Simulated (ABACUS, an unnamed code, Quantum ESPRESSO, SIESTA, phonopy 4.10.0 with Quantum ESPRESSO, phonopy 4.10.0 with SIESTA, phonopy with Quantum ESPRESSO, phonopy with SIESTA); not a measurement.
# MgBe (Pm-3m): zone-centre modes from displaced atoms

Wanted: relaxed cell and Γ modes of MgBe (Pm-3m), from more than one program.

Program: Quantum ESPRESSO 7.5. Level of theory: DFT PBEsol, plane waves, GBRV ultrasoft pseudopotentials (first level). Results are calculated unless marked as measured.

Report form: the programs' logs are mostly left out.

The structure was built from a prototype and need not be the compound's stable phase.

## 1. Set-up

It takes space group Pm-3m (No. 221, cubic). The conventional cell has a = 3.088 Å, b = 3.088 Å, c = 3.088 Å, α = 90.00°, β = 90.00°, γ = 90.00°. Nearest to Be lie 8 Mg at 2.67 Å. Nearest to Mg lie 8 Be at 2.67 Å. Farther neighbours are not listed.

## 2. A probe with smearing

A cheap run with smearing and empty bands tells whether the crystal has a gap, which sets the smearing width and the k meshes later on.

This step: DFT PBEsol, scalar-relativistic, plane waves, PAW; PAW set soft_1 (unnamed code).

input.yaml reads:

```yaml
crystal:
  lattice:
    - [3.08812662, 0.0, 0.0]
    - [0.0, 3.08812662, 0.0]
    - [0.0, 0.0, 3.08812662]
  atoms:
    - { symbol: Be, position: [0.0, 0.0, 0.0] }
    - { symbol: Mg, position: [0.5, 0.5, 0.5] }
kpoints:
  mp_grid: { grid: [6, 6, 6] }
hamiltonian:
  xc: pbesol
  pseudopotentials: { kind: paw, paw: { folder: soft_1 }, xc_functional: pbe }
scf:
  occupations: { method: gaussian, width: 0.1 }
output:
  forces: true
  stress: true
  eigenvalues: true
```

The run is started by

```sh
$ dft run input.yaml --threads 2 --pin off --max-ram 5120MiB --backend cpu --events-out ev --progress --plain --runs-dir out
```

Wall time 3.3 s (2 threads of Intel Xeon Platinum 8223CL at 3.00GHz (Skylake/Cascade Lake), shared host); peak memory 0.32 GiB.

Numbers from this step:

```
pressure          : -1.569 GPa
volume per atom   : 14.72 Å³
gap on the k-mesh : 0 eV
```

No gap opens on this mesh, so smearing is kept; the start stands at -1.6 GPa.

## 3. The level's own cell, ABACUS PBEsol

A level has its own equilibrium cell, which is sought here; levels that aren't relaxed below take the first one's cell. Plane waves with PseudoDojo NC potentials: the basis doesn't move with the atoms and converges with the cutoff.

This step: DFT PBEsol, scalar-relativistic, plane waves, PseudoDojo norm-conserving pseudopotentials (ABACUS 3.10.1).

relax.py reads:

```python
import os
import numpy as np
from ase.io import read, write
import re
import subprocess
from ase.calculators.calculator import Calculator, all_changes
from ase.data import atomic_masses, atomic_numbers
from ase.units import Bohr, GPa
from ase.constraints import FixSymmetry
from ase.optimize import BFGS
from ase.filters import FrechetCellFilter

INPUT = """INPUT_PARAMETERS
calculation scf
basis_type pw
dft_functional pbesol
ecutwfc 92.0
pseudo_dir ../pseudo
smearing_method fd
smearing_sigma 0.00735
scf_thr 1e-10
scf_nmax 200
mixing_type broyden
mixing_beta 0.5
symmetry 1
cal_force 1
cal_stress 1
"""
KPT = "K_POINTS\n0\nGamma\n14 14 14 0 0 0\n"


class Abacus(Calculator):
    implemented_properties = ['energy', 'free_energy', 'forces', 'stress']

    def calculate(self, atoms=None, properties=None, system_changes=all_changes):
        super().calculate(atoms, properties, system_changes)
        a, d = self.atoms, self.directory
        elements = list(dict.fromkeys(a.symbols))
        stru = 'ATOMIC_SPECIES\n' + ''.join(f'{e} {atomic_masses[atomic_numbers[e]]:.4f} {e}.upf\n' for e in elements)
        stru += f'\nLATTICE_CONSTANT\n{1 / Bohr:.10f}\n\nLATTICE_VECTORS\n' + ''.join('%.10f %.10f %.10f\n' % tuple(v) for v in a.cell)
        stru += '\nATOMIC_POSITIONS\nDirect\n'
        for e in elements:
            x = a.get_scaled_positions(wrap=False)[a.symbols == e]
            stru += f'\n{e}\n0.0\n{len(x)}\n' + ''.join('%.10f %.10f %.10f 1 1 1\n' % tuple(v) for v in x)
        os.makedirs(d, exist_ok=True)
        for name, text in (('INPUT', INPUT), ('KPT', KPT), ('STRU', stru)):
            open(f'{d}/{name}', 'w').write(text)
        subprocess.run('abacus > abacus.out', shell=True, cwd=d, check=True)
        log = open(f'{d}/OUT.ABACUS/running_scf.log').read()
        if 'convergence has not been achieved' in log:
            raise RuntimeError('SCF not converged')
        rows = lambda head, n, k: np.array([l.split()[-3:] for l in log.split(head)[-1].split('\n') if len(l.split()) == k and re.search(r'\d\.\d', l)][:n], float)
        self.results['energy'] = self.results['free_energy'] = float(re.findall(r'!FINAL_ETOT_IS\s+(\S+)', log)[-1])
        self.results['forces'] = rows('TOTAL-FORCE (eV/Angstrom)', len(a), 4)
        if 'TOTAL-STRESS' in log:
            self.results['stress'] = -rows('TOTAL-STRESS (KBAR)', 3, 3).flat[[0, 4, 8, 5, 2, 1]] * 0.1 * GPa


def calculator(label):
    return Abacus(directory=label)

atoms = read('POSCAR')
atoms.set_constraint(FixSymmetry(atoms, symprec=1e-3))
atoms.calc = calculator('relax')
opt = BFGS(FrechetCellFilter(atoms), trajectory='relax.traj')
if not opt.run(fmax=0.002, steps=80):
    raise RuntimeError('relaxation not converged')
print('cell', atoms.cell.cellpar().round(4), 'volume per atom', round(atoms.get_volume() / len(atoms), 4))
```

POSCAR reads:

```
Be Mg
 1.0000000000000000
     3.0881266200000002    0.0000000000000000    0.0000000000000000
     0.0000000000000000    3.0881266200000002    0.0000000000000000
     0.0000000000000000    0.0000000000000000    3.0881266200000002
 Be  Mg 
   1   1
Direct
  0.0000000000000000  0.0000000000000000  0.0000000000000000
  0.5000000000000000  0.5000000000000000  0.5000000000000000
```

The run is started by

```sh
$ OMP_NUM_THREADS=2 python relax.py
```

The run was cut off at its time limit.

The time allotted to this level ran out, so this level gives no phonons.

## 4. Relaxing the cell, Quantum ESPRESSO PBEsol

A level has its own equilibrium cell, which is sought here; levels that aren't relaxed below take the first one's cell. Plane waves with GBRV ultrasoft potentials: the basis doesn't move with the atoms and converges with the cutoff.

This step: DFT PBEsol, plane waves, GBRV ultrasoft pseudopotentials (Quantum ESPRESSO 7.5).

relax.py reads:

```python
import os
import numpy as np
from ase.io import read, write
from ase.calculators.espresso import Espresso, EspressoProfile
from ase.constraints import FixSymmetry
from ase.optimize import BFGS
from ase.filters import FrechetCellFilter

def calculator(label):
    return Espresso(profile=EspressoProfile(command='mpirun -n 2 pw.x -nk 2', pseudo_dir=os.path.abspath('pseudo')), directory=label,
                    pseudopotentials={'Be': 'Be.upf', 'Mg': 'Mg.upf'}, kpts=(14, 14, 14),
                    input_data=dict(ecutwfc=61.0, ecutrho=366.0, occupations='smearing', smearing='fd', degauss=0.00735, conv_thr=1e-10,
                                    mixing_beta=0.7, electron_maxstep=200, tprnfor=True, tstress=True))

atoms = read('POSCAR')
atoms.set_constraint(FixSymmetry(atoms, symprec=1e-3))
atoms.calc = calculator('relax')
opt = BFGS(FrechetCellFilter(atoms), trajectory='relax.traj')
if not opt.run(fmax=0.002, steps=80):
    raise RuntimeError('relaxation not converged')
print('cell', atoms.cell.cellpar().round(4), 'volume per atom', round(atoms.get_volume() / len(atoms), 4))
```

POSCAR is that of step 3.

The run is started by

```sh
$ python relax.py
```

Step by step:

| step | energy less that of the first step (eV) | volume (Å³) |
| --- | --- | --- |
| 1 | 0.0000 | 29.45 |
| 2 | -0.0003 | 29.39 |
| 3 | -0.0015 | 28.95 |

| conventional cell, symmetrised | before | after | change |
| --- | --- | --- | --- |
| a (Å) | 3.088 | 3.071 | -0.6 % |
| b (Å) | 3.088 | 3.071 | -0.6 % |
| c (Å) | 3.088 | 3.071 | -0.6 % |
| volume (Å³/atom) | 14.72 | 14.48 | -1.7 % |

The relaxed structure:

```xyz
2
Lattice="3.0707 0.0000 0.0000 0.0000 3.0707 0.0000 0.0000 0.0000 3.0707" Properties=species:S:1:pos:R:3 pbc="T T T"
Be    0.0000    0.0000    0.0000
Mg    1.5354    1.5354    1.5354
```

Worked out from the results:

- volume per atom: 14.48 Å³

The cutoff is raised for this step, since the stress converges more slowly than the forces and a low one would shrink the cell.

## 5. Forces on displaced atoms, Quantum ESPRESSO PBEsol (own cell)

At the zone centre all cells move alike, so single atoms of the unit cell are moved, by 0.02 Å along the few directions that symmetry leaves unlike.

forces.py reads:

```python
import os
import numpy as np
from ase.io import read, write
from ase.calculators.espresso import Espresso, EspressoProfile
from glob import glob

def calculator(label):
    return Espresso(profile=EspressoProfile(command='mpirun -n 2 pw.x -nk 2', pseudo_dir=os.path.abspath('pseudo')), directory=label,
                    pseudopotentials={'Be': 'Be.upf', 'Mg': 'Mg.upf'}, kpts=(14, 14, 14),
                    input_data=dict(ecutwfc=45.0, ecutrho=270.0, occupations='smearing', smearing='fd', degauss=0.00735, conv_thr=1e-10,
                                    mixing_beta=0.7, electron_maxstep=200, tprnfor=True, tstress=False))

forces = []
for name in sorted(glob('POSCAR-*')):
    atoms = read(name, format='vasp')
    atoms.calc = calculator(name.replace('POSCAR', 'disp'))
    forces.append(atoms.get_forces())
    print(name, 'energy', round(atoms.get_potential_energy(), 6), 'eV  largest force', round(float(abs(forces[-1]).max()), 5), 'eV/A', flush=True)
np.save('forces.npy', np.array(forces))
```

POSCAR reads:

```
Be Mg
 1.0000000000000000
     3.0707140999999996    0.0000000000000000    0.0000000000000000
     0.0000000000000000    3.0707140999999996    0.0000000000000000
     0.0000000000000000    0.0000000000000000    3.0707140999999996
 Be  Mg 
   1   1
Direct
  0.0000000000000000  0.0000000000000000  0.0000000000000000
  0.4999999999999999  0.4999999999999999  0.4999999999999999
```

displace.py reads:

```python
import phonopy
from phonopy.interface.calculator import read_crystal_structure, write_supercells_with_displacements

cell, info = read_crystal_structure('POSCAR', interface_mode='vasp')
ph = phonopy.Phonopy(cell, supercell_matrix=[1, 1, 1], primitive_matrix='P')
ph.generate_displacements(distance=0.02)
write_supercells_with_displacements('vasp', ph.supercell, ph.supercells_with_displacements)
ph.save('phonopy_disp.yaml')
print(len(ph.supercells_with_displacements), 'displaced supercells of', len(ph.supercell), 'atoms')
```

The run is started by

```sh
$ python displace.py
$ python forces.py
```

The largest force component is 0.078 eV/Å. The forces are taken at 45 Ry, well under the cutoff of the relaxation, so they carry a larger basis error.

## 6. From forces to phonons, Quantum ESPRESSO PBEsol (own cell)

Forces over shifts give the constants, symmetry fills in the rest, and the drift of the forces is removed so that the acoustic modes vanish at Γ.

phonons.py reads:

```python
import numpy as np
import phonopy

ph = phonopy.load('phonopy_disp.yaml', produce_fc=False, is_nac=False)
f = np.load('forces.npy')
ph.forces = f - f.mean(axis=1, keepdims=True)
ph.produce_force_constants()
ph.symmetrize_force_constants()
ph.run_qpoints([[0, 0, 0]])
print('THz', np.round(ph.qpoints.frequencies[0], 3))
ph.set_irreps([0, 0, 0], degeneracy_tolerance=0.05)
ph.show_irreps()
```

The run is started by

```sh
$ python phonons.py
```

Numbers from this step:

```yaml
highest_optical_zone_centre_mode_no_lo_to_term: 400.2 cm⁻¹
lowest_optical_zone_centre_mode: 400.2 cm⁻¹
```

No LO-TO term; unit eigenvectors of the mass-weighted matrix. Modes at Γ, with each element's share of the kinetic energy:

| mode | frequency (cm⁻¹) | symmetry | Be % | Mg % |
| --- | --- | --- | --- | --- |
| 1 | 0.0 | T1u | 27 | 73 |
| 2 | 0.0 | T1u | 27 | 73 |
| 3 | 0.0 | T1u | 27 | 73 |
| 4 | 400.2 | T1u | 73 | 27 |
| 5 | 400.2 | T1u | 73 | 27 |
| 6 | 400.2 | T1u | 73 | 27 |

Displacements in mode 6 (400.2 cm⁻¹), the largest set to 1:
```
Be1  0.00  0.00  1.00
Mg2  0.00  0.00 -0.37
```

The lowest optical mode at Γ lies at 400 cm⁻¹.

## 7. Relaxing the cell, SIESTA PBEsol TZP

A level has its own equilibrium cell, which is sought here; levels that aren't relaxed below take the first one's cell. Strictly confined atomic orbitals (TZP) keep the basis small; forces then carry an error of the basis and a ripple from the real-space grid.

This step: DFT PBEsol, numerical atomic orbitals (TZP), PseudoDojo norm-conserving pseudopotentials converted to PSML (SIESTA 5.4.2).

relax.py reads:

```python
import os
import numpy as np
from ase.io import read, write
from ase.units import Rydberg
from ase.calculators.siesta import Siesta
from ase.calculators.siesta.parameters import Species
from ase.constraints import FixSymmetry
from ase.optimize import BFGS
from ase.filters import FrechetCellFilter

def calculator(label):
    return Siesta(label='siesta', directory=label, command='mpirun -n 2 siesta < PREFIX.fdf > PREFIX.out', xc='PBEsol', basis_set='TZP',
                  energy_shift=0.002 * Rydberg, mesh_cutoff=800 * Rydberg, spin='non-polarized', pseudo_path=os.path.abspath('pseudo'), symlink_pseudos=True,
                  species=[Species(symbol=e, basis_set='TZP', pseudopotential=e + '.psml') for e in ['Be', 'Mg']],
                  fdf_arguments={'kgrid.MonkhorstPack': ['14 0 0 0.0', '0 14 0 0.0', '0 0 14 0.0'], 'SCF.DM.Tolerance': 1e-6, 'MaxSCFIterations': 200, 'SCF.MustConverge': True,
                                 'ElectronicTemperature': '0.1 eV', 'SCF.Mixer.Weight': 0.2, 'SCF.Mixer.History': 8, 'Diag.ParallelOverK': True, 'PAO.Polarization.NonPerturbative': True,
                                 'Grid.CellSampling': ['0.5 0.5 0.0', '0.5 0.0 0.5', '0.0 0.5 0.5']})

atoms = read('POSCAR')
atoms.set_constraint(FixSymmetry(atoms, symprec=1e-3))
atoms.calc = calculator('relax')
opt = BFGS(FrechetCellFilter(atoms), trajectory='relax.traj')
if not opt.run(fmax=0.002, steps=80):
    raise RuntimeError('relaxation not converged')
print('cell', atoms.cell.cellpar().round(4), 'volume per atom', round(atoms.get_volume() / len(atoms), 4))
```

POSCAR is that of step 5.

The run is started by

```sh
$ python relax.py
```

Relaxation path:

| step | energy less that of the first step (eV) | volume (Å³) |
| --- | --- | --- |
| 1 | 0.0000 | 28.95 |
| 2 | -0.0044 | 28.75 |
| 3 | -0.0152 | 27.40 |
| 4 | -0.0153 | 27.47 |
| 5 | -0.0153 | 27.54 |

| conventional cell, symmetrised | before | after | change |
| --- | --- | --- | --- |
| a (Å) | 3.071 | 3.020 | -1.7 % |
| b (Å) | 3.071 | 3.020 | -1.7 % |
| c (Å) | 3.071 | 3.020 | -1.7 % |
| volume (Å³/atom) | 14.48 | 13.77 | -4.9 % |

The relaxed structure:

```
CELL_PARAMETERS angstrom
3.01992 0.00000 0.00000
0.00000 3.01992 0.00000
0.00000 0.00000 3.01992
ATOMIC_POSITIONS crystal
Be 0.00000 0.00000 0.00000
Mg 0.50000 0.50000 0.50000
```

Numbers from this step:

```yaml
volume_per_atom: 13.77 Å³
```

Its volume is 4.9 % below that of the first level, more than one functional should allow: the basis or the potentials of one of the two are at fault.

## 8. Forces on displaced atoms, SIESTA PBEsol TZP (own cell)

forces.py reads:

```python
import os
import numpy as np
from ase.io import read, write
from ase.units import Rydberg
from ase.calculators.siesta import Siesta
from ase.calculators.siesta.parameters import Species
from glob import glob

def calculator(label):
    return Siesta(label='siesta', directory=label, command='mpirun -n 2 siesta < PREFIX.fdf > PREFIX.out', xc='PBEsol', basis_set='TZP',
                  energy_shift=0.002 * Rydberg, mesh_cutoff=800 * Rydberg, spin='non-polarized', pseudo_path=os.path.abspath('pseudo'), symlink_pseudos=True,
                  species=[Species(symbol=e, basis_set='TZP', pseudopotential=e + '.psml') for e in ['Be', 'Mg']],
                  fdf_arguments={'kgrid.MonkhorstPack': ['14 0 0 0.0', '0 14 0 0.0', '0 0 14 0.0'], 'SCF.DM.Tolerance': 1e-6, 'MaxSCFIterations': 200, 'SCF.MustConverge': True,
                                 'ElectronicTemperature': '0.1 eV', 'SCF.Mixer.Weight': 0.2, 'SCF.Mixer.History': 8, 'Diag.ParallelOverK': True, 'PAO.Polarization.NonPerturbative': True,
                                 'Grid.CellSampling': ['0.5 0.5 0.0', '0.5 0.0 0.5', '0.0 0.5 0.5']})

forces = []
for name in sorted(glob('POSCAR-*')):
    atoms = read(name, format='vasp')
    atoms.calc = calculator(name.replace('POSCAR', 'disp'))
    forces.append(atoms.get_forces())
    print(name, 'energy', round(atoms.get_potential_energy(), 6), 'eV  largest force', round(float(abs(forces[-1]).max()), 5), 'eV/A', flush=True)
np.save('forces.npy', np.array(forces))
```

POSCAR reads:

```
Be Mg
 1.0000000000000000
     3.0199181000000022    0.0000000000000000    0.0000000000000000
     0.0000000000000000    3.0199181000000022    0.0000000000000000
     0.0000000000000000    0.0000000000000000    3.0199181000000022
 Be  Mg 
   1   1
Direct
  0.0000000000000000  0.0000000000000000  0.0000000000000000
  0.5000000000000000  0.5000000000000000  0.5000000000000000
```

displace.py is that of step 5.

The run is started by

```sh
$ python displace.py
$ python forces.py
```

Numbers from this step:

- net force left over, by displaced cell: 0, 9.00e-5 eV/Å

The largest force component is 0.064 eV/Å.

## 9. From forces to phonons, SIESTA PBEsol TZP (own cell)

phonons.py is that of step 6.

The run is started by

```sh
$ python phonons.py
```

Worked out from the results:

```
highest optical zone-centre mode (no LO-TO term) : 363.3 cm⁻¹
lowest optical zone-centre mode                  : 363.3 cm⁻¹
```

No LO-TO term; unit eigenvectors of the mass-weighted matrix. Modes at Γ, with each element's share of the kinetic energy:

| mode | frequency (cm⁻¹) | symmetry | Be % | Mg % |
| --- | --- | --- | --- | --- |
| 1 | 0.0 | T1u | 27 | 73 |
| 2 | 0.0 | T1u | 27 | 73 |
| 3 | 0.0 | T1u | 27 | 73 |
| 4 | 363.3 | T1u | 73 | 27 |
| 5 | 363.3 | T1u | 73 | 27 |
| 6 | 363.3 | T1u | 73 | 27 |

The highest optical mode goes from 400 cm⁻¹ in the first level to 363 cm⁻¹, in a cell 4.9 % smaller.

## 10. The two compared: Quantum ESPRESSO PBEsol GBRV ultrasoft 45 (own cell) and SIESTA PBEsol TZP (own cell)

Both runs label their modes, so like is set beside like.

Numbers from this step:

```yaml
root_mean_square_difference: 36.98 cm⁻¹
largest_difference: 36.98 cm⁻¹
```

Optical modes, paired by symmetry label. Frequencies side by side, by row:

| q (reciprocal lattice) | mode | Quantum ESPRESSO PBEsol GBRV ultrasoft 45 (own cell) (cm⁻¹) | SIESTA PBEsol TZP (own cell) (cm⁻¹) |
| --- | --- | --- | --- |
| 0 0 0 | 4 | 400.2 | 363.3 |
| 0 0 0 | 5 | 400.2 | 363.3 |
| 0 0 0 | 6 | 400.2 | 363.3 |

The largest difference on the solved modes is 37.0 cm⁻¹, 9.2 % of the first level's highest frequency, on a mode that goes from 400 to 363 cm⁻¹. With one functional a miss of this size is no scatter between programs: it points to the atomic-orbital basis or the pseudopotentials of the second run.

## 11. All levels side by side

Results are set side by side.

Optical modes at the zone centre, no LO-TO term. Levels:

| level | volume (Å³/atom) | highest (cm⁻¹) | median (cm⁻¹) | lowest optical (cm⁻¹) | imaginary modes |
| --- | --- | --- | --- | --- | --- |
| Quantum ESPRESSO PBEsol GBRV ultrasoft 45 (own cell) | 14.48 | 400.2 | 400.2 | 400.2 | 0 |
| SIESTA PBEsol TZP (own cell) | 13.77 | 363.3 | 363.3 | 363.3 | 0 |

The highest mode spans 363.3 to 400.2 cm⁻¹ over the rows.

## 12. Summary of results

```yaml
space_group_after_relaxation: Pm-3m
highest_and_lowest_optical_mode_quantum_espresso_pbesol_gbrv_ultrasoft_45_own_cell: 400 and 400 cm⁻¹
highest_and_lowest_optical_mode_siesta_pbesol_tzp_own_cell: 363 and 363 cm⁻¹
highest_optical_zone_centre_mode_no_lo_to_term_first_level: 400.2 cm⁻¹
```

In words: With Quantum ESPRESSO PBEsol the optical modes of MgBe at the zone centre lie at 400 cm⁻¹, so it is stable at Γ. Each in its own relaxed cell, SIESTA PBEsol TZP misses Quantum ESPRESSO PBEsol GBRV ultrasoft 45 by 9.2 % of its highest frequency (root mean square). No phonons were obtained from ABACUS PBEsol. No row of the table has an imaginary mode at the zone centre; other wavevectors were not solved. These are harmonic frequencies at zero temperature: anharmonic shifts and linewidths and thermal expansion are left out. In a metal the frequencies hang on the k mesh and the smearing, most of all near Kohn anomalies. The unnamed code's run uses PAW files made for PBE under another functional. The structure is a hypothetical one, built on a prototype. The electrons are smeared by 0.1 eV in the forces, which acts like an electron temperature; in a metal or semimetal, modes can move by several per cent with it and with the k mesh.

[Host names and launcher messages were left out of these logs when they were recorded.]

[Logs are printed without paths, hosts, clocks, repeated set-up lines and the standing remarks that a program may print on its own settings, such as how far it seeks lower states.]

[Hosts, paths, dates, database ids (printed as entryN), source tags and the programs' standing remarks are cut or masked in the printed files.]
